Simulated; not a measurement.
# 1T-NiTe2 monolayer in a perpendicular field

Aim: how the 1T-NiTe2 monolayer screens a field along its normal, and what the field does to its bands. A positive field points along +c.

Calculated with an electronic-structure code; plane-wave DFT, PBE-D3(BJ), built-in PAW.

### Step 1. Starting point

The cell holds 3 atoms: 2 Te and 1 Ni. Its edges and angles: a = 3.780 Å, b = 3.780 Å, c = 36.004 Å, α = 90.0°, β = 90.0°, γ = 120.0°. Vacuum lies along c.

Coordinates:

```cif
data_structure
_symmetry_space_group_name_H-M 'P 1'
_symmetry_Int_Tables_number 1
_cell_length_a 3.7800
_cell_length_b 3.7800
_cell_length_c 36.0040
_cell_angle_alpha 90.000
_cell_angle_beta 90.000
_cell_angle_gamma 120.000
_cell_volume 445.52
loop_
_atom_site_label
_atom_site_type_symbol
_atom_site_fract_x
_atom_site_fract_y
_atom_site_fract_z
_atom_site_occupancy
Te1 Te 0.66667 0.33333 0.46523 1
Ni2 Ni 0.00000 0.00000 0.50000 1
Te3 Te 0.33333 0.66667 0.53477 1
```

### Step 2. Relaxing the slab

The starting cell is a guess, so the in-plane lattice and the atoms are relaxed first, with the slab cut off from its images along the normal.

File input.yaml:

```yaml
crystal:
  lattice:
    - [3.78, 0.0, 0.0]
    - [-1.89, 3.2735760263, 0.0]
    - [0.0, 0.0, 36.0039616611]
  atoms:
    - { symbol: Te, position: [0.6666666667, 0.3333333333, 0.4652265814] }
    - { symbol: Ni, position: [0.0, 0.0, 0.5] }
    - { symbol: Te, position: [0.3333333333, 0.6666666667, 0.5347734186] }
  periodic: [true, true, false]
kpoints:
  mp_grid: { grid: [12, 12, 1] }
hamiltonian:
  xc: pbe
  dispersion: d3bj
scf:
  occupations: { method: fermi_dirac, width: 0.05 }
  convergence: { dr2_threshold: 1.0e-09 }
relax:
  f_tol: 0.004
  max_steps: 90
  cell: {}
output:
  write_potential: true
  write_density: true
  volumetric_format: npy
```

The run is started by

```
dft run input.yaml --threads 2 --pin off --max-ram 3072MiB --backend cpu --events-out ev --progress --plain --runs-dir out
```

Numbers of over 12 decimals in the logs are rounded to 6 here.

The log of the run:

```text
Warning: relax.cell: scf.convergence.dr2_threshold = 1e-9 eV is looser than the 1.91878355631e-10 eV advised for a relaxation that steers and ends on the stress (1e-10 eV for each atom of the cell: 3, times the square of relax.cell.stress_2d_tol = 0.05 N/m over 12.5 Å (the atoms' height at the walk's start and 5 Å past either face), 3.999e-2 GPa, over a crystal's default 0.05). What an SCF threshold leaves in a stress goes as its square root, and in the free energy as the threshold itself, and one threshold admits the most on a small cell: [figures from the program's tests cut] Set scf.convergence.dr2_threshold to 1.91878355631e-10 eV or tighter. [rest of the remark cut]
Engine: dft, x86_64-unknown-linux-gnu
Pseudopotentials: kind: paw
Pseudopotential: Te, paw, valence charge 16, recommended cutoff 420 eV (normal), Te.paw
Pseudopotential: Ni, paw, valence charge 18, recommended cutoff 420 eV (normal), Ni.paw
Functional definition: PBE
  parameter kappa = 0.804
  parameter beta = 0.066725
  exchange = pbe_x(kappa = kappa, mu = beta*pi^2/3)
  correlation = pbe_c(beta = beta)
Crystal: 3 atoms, lattice volume = 445.517 Å³
Basis set: ecut = 420 eV, 8749 PW (Γ), exchange–correlation on 54×54×486 points (8 copies of the dense FFT grid, shifted against one another)
Bands: 30, of which v1, the nominal top of the filled ones, is band 25 counted from 1 (24 counted from 0)
Symmetry: 12 space group operations
Space group: P-3m1 (ITA 164), of the structure as read, at distance tolerance 7.6e-5 Å
k-points: 19 of 144
Non-local potential: Te, projectors of the file, l = 0: 2, l = 1: 2, l = 2: 2, l = 3: 2
Non-local potential: Ni, projectors of the file, l = 0: 3, l = 1: 2, l = 2: 3, l = 3: 1
PAW form: soft (Blöchl's): semilocal exchange-correlation on the pseudo side does not see the compensation charge
PAW one-centre angular grid: Te, 590 points (default); XC on 64 Gauss nodes
PAW one-centre angular grid: Ni, 590 points (default); XC on 64 Gauss nodes
Initial density: superposition of atomic densities (neutral atoms: chi_scale 0, normalization atom), corrected by the library's trained network
Initial wavefunctions: pseudopotential atomic-orbital guess
Functional: x = pbe(κ = 0.804, μ = 0.219515), c = pbe(β = 0.066725)
SCF iter   1: F=—  HF=-19800.934822 eV  |F-HF|=—  |Δ(HF+E_count)|=         —  Δρ=3.25e-3  dr2=3.93e-2  ethr=1.77e-3  ⟨swp⟩=16.3  Hψ=4077  notcnv=0
preconditioner: auto → LDOS  [insulator: Δε(μ)=0.165 eV  Ē_g=7.903 eV  σ=0.050 eV  W_gap=0.60  n_scr=20 (ndim 8)  ℏωp=8.3 eV  f_vac=0.813  D(μ)=0.77/eV (n_scr^D=6)  ε∞_Penn≈2.1  β→1.0]
SCF iter   2: F=—  HF=-19800.938466 eV  |F-HF|=—  |Δ(HF+E_count)|=   3.64e-3  Δρ=6.46e-3  dr2=1.46e-1  ethr=7.87e-5  ⟨swp⟩=4.2  Hψ=1625  notcnv=0  defer=1
SCF iter   3: F=—  HF=-19800.928700 eV  |F-HF|=—  |Δ(HF+E_count)|=   9.77e-3  Δρ=1.65e-3  dr2=8.15e-3  ethr=7.87e-5  ⟨swp⟩=3.2  Hψ=977  notcnv=0  defer=1
SCF iter   4: F=—  HF=-19800.927999 eV  |F-HF|=—  |Δ(HF+E_count)|=   7.01e-4  Δρ=2.12e-4  dr2=2.76e-4  ethr=1.63e-5  ⟨swp⟩=3.1  Hψ=955  notcnv=0  defer=1
SCF iter   5: F=—  HF=-19800.927957 eV  |F-HF|=—  |Δ(HF+E_count)|=   4.19e-5  Δρ=1.04e-4  dr2=3.00e-5  ethr=5.51e-7  ⟨swp⟩=2.9  Hψ=902  notcnv=0  defer=1
SCF iter   6: F=—  HF=-19800.927942 eV  |F-HF|=—  |Δ(HF+E_count)|=   1.50e-5  Δρ=4.67e-5  dr2=7.17e-6  ethr=6.00e-8  ⟨swp⟩=3.6  Hψ=1189  notcnv=0  defer=1
SCF iter   7: F=—  HF=-19800.927946 eV  |F-HF|=—  |Δ(HF+E_count)|=   3.72e-6  Δρ=1.60e-5  dr2=8.58e-7  ethr=1.43e-8  ⟨swp⟩=2.0  Hψ=659  notcnv=0  defer=1
SCF iter   8: F=—  HF=-19800.928025 eV  |F-HF|=—  |Δ(HF+E_count)|=   7.96e-5  Δρ=3.15e-6  dr2=3.15e-8  ethr=1.72e-9  ⟨swp⟩=2.2  Hψ=826  notcnv=0  defer=1
SCF iter   9: F=-19800.928025 eV  HF=-19800.928025 eV  |F-HF|=2.98e-9  |Δ(HF+E_count)|=  7.93e-10  Δρ=1.49e-7  dr2=6.63e-11  ethr=2.00e-12  ⟨swp⟩=11.3  Hψ=4933  notcnv=0
SCF 1 converged in 9 iterations: F = -19800.928025 eV  dr2 = 6.63e-11
  greatest PAW one-centre occupation: 1.000 electrons in one spin orbital (limit 2), on the Ni atom at site 1 (counted from 0), in its partial waves of l = 1
relax step   1: F+E_penalty+E_count = -19800.92802531 eV  Δ(F+E_penalty+E_count) = +0.000e0 eV  max|allowed force component| = 9.849e-1 eV/Å  Δτ_max = 0.0000 Å  P = +2.027 N/m  Ω = 445.517 Å³  fix = [c, alpha, beta]  reactions: c +0.000 N/m  (9 SCF iters, accepted)
Crystal: 3 atoms, lattice volume = 437.729 Å³
Basis set: ecut = 420 eV, 8617 PW (Γ), exchange–correlation on 54×54×486 points (8 copies of the dense FFT grid, shifted against one another)
Initial density: handed on by an earlier stage of this run
Initial wavefunctions: those handed on with the density
iter 1 solved again at ethr=8.64e-5 eV; its pass at ethr=3.10e-3 eV (dr2=4.32e-2 eV) is discarded
SCF iter   1: F=—  HF=-19801.003222 eV  |F-HF|=—  |Δ(HF+E_count)|=         —  Δρ=4.68e-3  dr2=4.39e-2  ethr=8.64e-5  ⟨swp⟩=2.9  Hψ=4384  notcnv=0
preconditioner: auto → LDOS  [metal: Δε(μ)=0.054 eV  Ē_g=7.521 eV  σ=0.050 eV  W_gap=0.25  n_scr=20 (ndim 8)  ℏωp=8.3 eV  f_vac=0.800  D(μ)=2.57/eV (n_scr^D=10)  β→1.0]
SCF iter   2: F=—  HF=-19800.999547 eV  |F-HF|=—  |Δ(HF+E_count)|=   3.67e-3  Δρ=1.84e-3  dr2=8.28e-3  ethr=8.64e-5  ⟨swp⟩=3.6  Hψ=1275  notcnv=0
SCF iter   3: F=—  HF=-19800.998925 eV  |F-HF|=—  |Δ(HF+E_count)|=   6.22e-4  Δρ=1.58e-3  dr2=7.77e-3  ethr=1.66e-5  ⟨swp⟩=3.0  Hψ=1309  notcnv=0
SCF iter   4: F=—  HF=-19800.998907 eV  |F-HF|=—  |Δ(HF+E_count)|=   1.72e-5  Δρ=4.13e-4  dr2=6.53e-4  ethr=1.55e-5  ⟨swp⟩=2.8  Hψ=835  notcnv=0
SCF iter   5: F=—  HF=-19800.998828 eV  |F-HF|=—  |Δ(HF+E_count)|=   7.90e-5  Δρ=3.24e-4  dr2=2.90e-4  ethr=1.31e-6  ⟨swp⟩=3.6  Hψ=1256  notcnv=0
SCF iter   6: F=—  HF=-19800.998785 eV  |F-HF|=—  |Δ(HF+E_count)|=   4.31e-5  Δρ=3.80e-5  dr2=6.17e-6  ethr=5.79e-7  ⟨swp⟩=2.3  Hψ=805  notcnv=0
SCF iter   7: F=—  HF=-19800.998807 eV  |F-HF|=—  |Δ(HF+E_count)|=   2.15e-5  Δρ=2.15e-5  dr2=1.74e-6  ethr=1.23e-8  ⟨swp⟩=3.4  Hψ=1321  notcnv=0
SCF iter   8: F=—  HF=-19800.998893 eV  |F-HF|=—  |Δ(HF+E_count)|=   8.67e-5  Δρ=2.45e-5  dr2=1.89e-6  ethr=3.47e-9  ⟨swp⟩=2.4  Hψ=799  notcnv=0
SCF iter   9: F=—  HF=-19800.998893 eV  |F-HF|=—  |Δ(HF+E_count)|=   7.89e-8  Δρ=6.92e-6  dr2=1.41e-7  ethr=3.47e-9  ⟨swp⟩=1.6  Hψ=676  notcnv=0  defer=1
SCF iter  10: F=—  HF=-19800.998894 eV  |F-HF|=—  |Δ(HF+E_count)|=   3.97e-7  Δρ=7.16e-7  dr2=1.07e-9  ethr=2.83e-10  ⟨swp⟩=2.9  Hψ=856  notcnv=0  defer=1
SCF iter  11: F=-19800.998894 eV  HF=-19800.998894 eV  |F-HF|=1.09e-9  |Δ(HF+E_count)|=   1.64e-7  Δρ=3.75e-7  dr2=4.65e-10  ethr=2.00e-12  ⟨swp⟩=12.0  Hψ=4298  notcnv=0
[...]
relax step   4: F+E_penalty+E_count = -19801.03902312 eV  Δ(F+E_penalty+E_count) = -2.777e-3 eV  max|allowed force component| = 2.304e-2 eV/Å  Δτ_max = 0.0122 Å  P = -0.037 N/m  Ω = 431.250 Å³  energy of the carried Pulay correction = +5.039e-4 eV  fix = [c, alpha, beta]  reactions: c -0.000 N/m  (9 SCF iters, accepted)
[...]
relax step   5: F+E_penalty+E_count = -19801.03930498 eV  Δ(F+E_penalty+E_count) = -2.819e-4 eV  max|allowed force component| = 1.074e-2 eV/Å  Δτ_max = 0.0049 Å  P = -0.065 N/m  Ω = 430.295 Å³  energy of the carried Pulay correction = +5.383e-4 eV  fix = [c, alpha, beta]  reactions: c -0.000 N/m  (9 SCF iters, accepted)
[...]
relax step   6: F+E_penalty+E_count = -19801.04010619 eV  Δ(F+E_penalty+E_count) = -8.012e-4 eV  max|allowed force component| = 2.534e-3 eV/Å  Δτ_max = 0.0171 Å  P = -0.060 N/m  Ω = 425.920 Å³  energy of the carried Pulay correction = +6.964e-4 eV  fix = [c, alpha, beta]  reactions: c -0.000 N/m  (8 SCF iters, accepted)
[...]
relax step   7: F+E_penalty+E_count = -19801.04087887 eV  Δ(F+E_penalty+E_count) = -7.727e-4 eV  max|allowed force component| = 5.717e-3 eV/Å  Δτ_max = 0.0284 Å  P = +0.016 N/m  Ω = 418.359 Å³  energy of the carried Pulay correction = +9.736e-4 eV  fix = [c, alpha, beta]  reactions: c +0.000 N/m  (9 SCF iters, accepted)
[...]
relax step   8: F+E_penalty+E_count = -19801.04077818 eV  Δ(F+E_penalty+E_count) = +1.007e-4 eV  max|allowed force component| = 3.808e-3 eV/Å  Δτ_max = 0.0106 Å  P = -0.018 N/m  Ω = 421.100 Å³  energy of the carried Pulay correction = +8.725e-4 eV  fix = [c, alpha, beta]  reactions: c -0.000 N/m  (8 SCF iters, accepted)
[...]
relax step   9: F+E_penalty+E_count = -19801.04086907 eV  Δ(F+E_penalty+E_count) = -9.089e-5 eV  max|allowed force component| = 5.438e-4 eV/Å  Δτ_max = 0.0048 Å  P = -0.003 N/m  Ω = 419.847 Å³  energy of the carried Pulay correction = +9.186e-4 eV  fix = [c, alpha, beta]  reactions: c -0.000 N/m  (7 SCF iters, accepted)
Basis set: ecut = 420 eV, 8209 PW (Γ), exchange–correlation on 50×50×486 points (8 copies of the dense FFT grid, shifted against one another)
Initial wavefunctions: pseudopotential atomic-orbital guess (no wavefunctions were taken with the density)
iter 1 solved again at ethr=2.43e-6 eV; its pass at ethr=3.10e-3 eV (dr2=1.22e-3 eV) is discarded
SCF iter   1: F=—  HF=-19801.039875 eV  |F-HF|=—  |Δ(HF+E_count)|=         —  Δρ=2.65e-5  dr2=5.00e-7  ethr=2.43e-6  ⟨swp⟩=5.1  Hψ=5928  notcnv=0
eigensolver tolerance schedule: the retry pair's looser diagonalisation over-reported the residual by 2430.47 of it (diagonalisation noise at an unbounded share of the residual, at the tolerance the schedule requests for it); recorded, not acted on — ethr = c·dr2/N_el stays at c = 1.0e-1
preconditioner: auto → LDOS  [metal: Δε(μ)=0.065 eV  Ē_g=7.740 eV  σ=0.050 eV  W_gap=0.31  n_scr=20 (ndim 8)  ℏωp=8.5 eV  f_vac=0.801  D(μ)=2.39/eV (n_scr^D=10)  β→1.0]
SCF iter   2: F=—  HF=-19801.039961 eV  |F-HF|=—  |Δ(HF+E_count)|=   8.62e-5  Δρ=1.55e-4  dr2=7.38e-5  ethr=1.00e-9  ⟨swp⟩=5.5  Hψ=2027  notcnv=0
SCF iter   3: F=—  HF=-19801.039947 eV  |F-HF|=—  |Δ(HF+E_count)|=   1.35e-5  Δρ=5.04e-5  dr2=1.15e-5  ethr=1.00e-9  ⟨swp⟩=3.6  Hψ=1234  notcnv=0
SCF iter   4: F=—  HF=-19801.039953 eV  |F-HF|=—  |Δ(HF+E_count)|=   5.91e-6  Δρ=4.94e-5  dr2=6.34e-6  ethr=1.00e-9  ⟨swp⟩=3.3  Hψ=1279  notcnv=0
SCF iter   5: F=—  HF=-19801.039953 eV  |F-HF|=—  |Δ(HF+E_count)|=   5.11e-7  Δρ=4.13e-6  dr2=9.14e-8  ethr=1.00e-9  ⟨swp⟩=3.1  Hψ=1269  notcnv=0
SCF iter   6: F=—  HF=-19801.039954 eV  |F-HF|=—  |Δ(HF+E_count)|=   1.01e-6  Δρ=7.72e-7  dr2=1.48e-9  ethr=1.83e-10  ⟨swp⟩=3.6  Hψ=1196  notcnv=0
SCF iter   7: F=-19801.039954 eV  HF=-19801.039954 eV  |F-HF|=1.33e-8  |Δ(HF+E_count)|=   3.10e-7  Δρ=2.10e-7  dr2=2.31e-10  ethr=2.00e-12  ⟨swp⟩=18.4  Hψ=4780  notcnv=0
SCF 10 converged in 7 iterations: F = -19801.039954 eV  dr2 = 2.31e-10
relax step  10: F+E_penalty+E_count = -19801.03995397 eV  Δ(F+E_penalty+E_count) = +9.151e-4 eV  max|allowed force component| = 5.889e-4 eV/Å  Δτ_max = 0.0000 Å  P = -0.002 N/m  Ω = 419.847 Å³  fix = [c, alpha, beta]  reactions: c -0.000 N/m  stress off target by 2.15e-3 N/m on what of the cell is left free  SCF on the basis re-selected at this cell (its energy is not comparable with the rows above)  (7 SCF iters)
basis re-selected at this cell: Δ(F+E_penalty+E_count) = +9.151e-4 eV, ΔP = +0.001 N/m vs the last step (what re-selecting the basis moved, of the pressure what is left beyond the Pulay correction that the steps carried, after the strain that the cell walked since its last selection, with what the two solves' SCF thresholds leave and, on support functions, any second-order correction that the steps lacked; it is no measure of the basis error at this ecutwfc). The dense FFT grid was sized anew with the basis: this SCF ran on 25×25×243 points, the steps before it on 27×27×243, so part of this shift can come from that change (see relax.cell in the input reference). [rest of the remark cut]
SCF converged after 7 iterations
Free energy (F): -19801.039954 eV
Harris-Foulkes:  -19801.039954 eV  (|F-HF|=1.33e-8)
Internal energy: -19801.021143 eV  (E = F + TS)
E sigma→0 (E₀):  -19801.030549 eV
Entropy (-TS):   -0.018811 eV (-6.270 meV/atom)
Fermi energy:    -4.476370 eV
--- Per-component energies (eV) ---
  E_band       = -1658.335839
  E_kinetic    = 645.376420
  E_local      = -153449.514076  (includes V_loc(G=0)·N_el)
  E_nonlocal   = 16.366451
  E_hartree    = 76367.914376
  E_xc         = -333.452724
  E_vxc        = -317.727015  (∫ρ·V_xc dr)
  E_paw        = -10956.368205  (= ΣΔE_a)
  E_vpaw       = -1288.668805  (= ΣTr[D̂ρ^β])
  E_aug_tail   = 0.000051  (compensation charges beyond the density's cutoff)
  E_ewald      = 67909.636184
  E_disp       = -0.979620  (pairwise vdW)
  E_smearing   = -0.018811  (= −TS)
  E_closure    = -0.000000  (closes the sum)
  Σ components = -19801.039954   (vs F -19801.039954, Δ=0.00e0)
--- Forces (eV/Å), atoms counted from 1 ---
  atom   1  Te     0.00000000     0.00000000    -0.00058892
  atom   2  Ni     0.00000000     0.00000000     0.00000000
  atom   3  Te    -0.00000000    -0.00000000     0.00058892
  max |Σ_I F_I| component: 1.45e-19 eV/Å
--- 2D stress c σ (N/m, compression-positive) ---
       -0.002154       0.000000      -0.000000
       -0.000000      -0.002154       0.000000
       -0.000000       0.000000      -0.000000
  P = ½ c Tr σ = -0.0022 N/m
--- Band table (eV; the first three rows and the last of 19) ---
  k-point 0: bands = [... 21 lower, -6.3947, -5.6438, -3.6952, -3.6952, -2.5613, -2.5613, -0.7474, -0.3824, ... 1 higher]
  k-point 1: bands = [... 21 lower, -6.4331, -5.5153, -4.2772, -3.8975, -3.0838, -2.6124, -0.6213, -0.2901, ... 1 higher]
  k-point 2: bands = [... 21 lower, -6.5585, -5.3429, -5.1969, -4.3851, -4.0086, -2.7414, -0.3107, -0.0433, ... 1 higher]
  k-point 18: bands = [... 21 lower, -7.4323, -6.7133, -6.1514, -6.1514, -4.2790, -4.2790, -0.3037, 1.7354, ... 1 higher]
  the weakly bound empty levels are not read free of the cell's end (no_gap_told)
--- Relaxed structure (9 steps of the walk, 9 accepted, 1 SCFs on fresh bases) ---
  F+E_penalty+E_count = -19801.03995397 eV   max|allowed force component| = 5.889e-4 eV/Å   (the final SCF, on the basis selected at the relaxed cell)
  cell:  # Å, volume = 419.8471 Å³
    - [3.669485, 0.0, 0]
    - [-1.834743, 3.177867, 0]
    - [0, 0, 36.0039616611]
  atoms:
    - { symbol: Te, position: [0.666667, 0.333333, 0.460153] }
    - { symbol: Ni, position: [0, 0, 0.5] }
    - { symbol: Te, position: [0.333333, 0.666667, 0.539847] }
```

Wall time 90 s (2 threads of Intel Xeon Platinum 8259CL at 2.50GHz (Skylake/Cascade Lake), shared host); peak memory 0.91 GiB.

This run has no spin polarisation, although Ni can carry a moment.

Relaxation path:

| step | energy less that of the first step (eV) | largest force component (eV/Å) | volume (Å³) |
| --- | --- | --- | --- |
| 1 | 0.0000 | 0.9849 | 445.52 |
| 2 | -0.0709 | 0.4840 | 437.73 |
| 3 | -0.1082 | 0.1229 | 433.68 |
| 4 | -0.1110 | 0.0230 | 431.25 |
| 5 | -0.1113 | 0.0107 | 430.29 |
| 6 | -0.1121 | 0.0025 | 425.92 |
| 7 | -0.1129 | 0.0057 | 418.36 |
| 8 | -0.1128 | 0.0038 | 421.10 |
| 9 | -0.1128 | 0.0005 | 419.85 |
| 10* | -0.1119 | 0.0006 | 419.85 |

Relaxation steps marked * repeat the geometry before them on a plane-wave basis chosen anew for their cell, so energy and pressure can jump there.

Forces are held to the 12 operations that the run works with; a distortion that breaks them can't arise in this run.

| cell as run | before | after | change |
| --- | --- | --- | --- |
| a (Å) | 3.780 | 3.669 | -2.9 % |
| b (Å) | 3.780 | 3.669 | -2.9 % |

The atoms that moved most (Å, along periodic axes as changes of fractional coordinates times the final cell, across vacuum about the mean position):

| atom | dx | dy | dz | length |
| --- | --- | --- | --- | --- |
| Te1 | 0.000 | 0.000 | -0.183 | 0.183 |
| Te3 | 0.000 | 0.000 | 0.183 | 0.183 |

Final coordinates:

```xyz
3
Lattice="3.6695 0.0000 0.0000 -1.8347 3.1779 0.0000 0.0000 0.0000 36.0040" Properties=species:S:1:pos:R:3
Te    1.8347    1.0593   16.5673
Ni    0.0000    0.0000   18.0020
Te    0.0000    2.1186   19.4366
```

This step gave:

```
energy at zero smearing : -19801.0305 eV
```

The lattice constant a goes from 3.780 to 3.669 Å.

(Part 1 of 3 ends here.)

[Logs are printed without paths, hosts, clocks, repeated set-up lines and the standing remarks that a program may print on its own settings, such as how far it seeks lower states.]

[Hosts, paths, dates, database ids (printed as entryN), source tags and the programs' standing remarks are cut or masked in the printed files.]

[Maps of the electrostatic potential energy from the program leave out the sawtooth potential of an applied field or a dipole correction, so their vacuum need not be flat; planar profiles and work functions include it.]
